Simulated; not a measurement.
# Tunnelling across a broken Nb chain: predicting one gap

Set-up. Plane waves with PAW datasets at the program's default cutoffs, Fermi-Dirac smearing of 0.05 eV, chains in boxes 7.5 Å wide or more, moments seeded when the perfect chain is relaxed. PBE, no spin-orbit coupling; one bond is opened by s Å beyond its relaxed length, the other atoms of a straight cell of 12 kept, without spin, and the conductance taken at 300 K.

```tsv
run	G (G₀)	largest error term (%)	s	ln G
+1.2 Å	1.838	2	1.2	0.6088
+1.8 Å	1.128	1	1.8	0.1205
+2.5 Å	0.6878	2	2.5	−0.3742
+3.3 Å	0.262	4	3.3	−1.339
```

One run is withheld: run = +4.2 Å, with s = 4.2. Fit a straight line ln G = a + b × s to the 4 rows shown and predict it.

**Fit.** The means are 2.2 for s and −0.246 for ln G. The sum of products of deviations is −2.243 and the sum of squares in s is 2.46, so b = −2.243 / 2.46 = −0.9116 and a = −0.246 − (−0.9116) × 2.2 = 1.759. The residuals' standard deviation, with 2 degrees of freedom, is σ = 0.13.

**Prediction.** ln G = 1.759 + (−0.9116) × 4.2 = −2.069, that is 0.126 G₀. The run gave 0.0599 G₀ (ln G = −2.816), so the prediction less the run is +0.75. The standard error of a prediction there, σ√(1 + 1/4 + (4.2 − 2.2)²/2.46), is 0.22, and the miss is 3.5 times that, for a point outside the fitted range. With so few rows σ is itself uncertain.

Caveats: Between neighbouring runs the slope of ln G lies between −1.64 and −0.71 per Å, so one exponential is an approximation. Error terms (up to 6 %, withheld run included) bound how much a small miss can mean. Broken ends may want a moment where none was allowed. No image potential, spin-orbit coupling or relaxation; a bent or dimerised chain may be lower in energy. Series of this kind are told only where this holds: one magnetic state in all runs, error terms under 60 %, and the runs' own leads conduct as the perfect chain does. 36 of 42 did.

Measured cost of this study's runs, whether or not they are used above (SCF, transmission and DOS, PBE, Nb, 12 atoms, cutoff 420 eV), all on 4 threads of Arm Neoverse V2, shared host:

| k-mesh | runs | wall time |
| --- | --- | --- |
| 1×1×5 | 2 | 45 to 46 s each |
| 1×1×4 | 3 | 46 to 48 s each |

[Logs are printed without paths, hosts, clocks, repeated set-up lines and the standing remarks that a program may print on its own settings, such as how far it seeks lower states.]
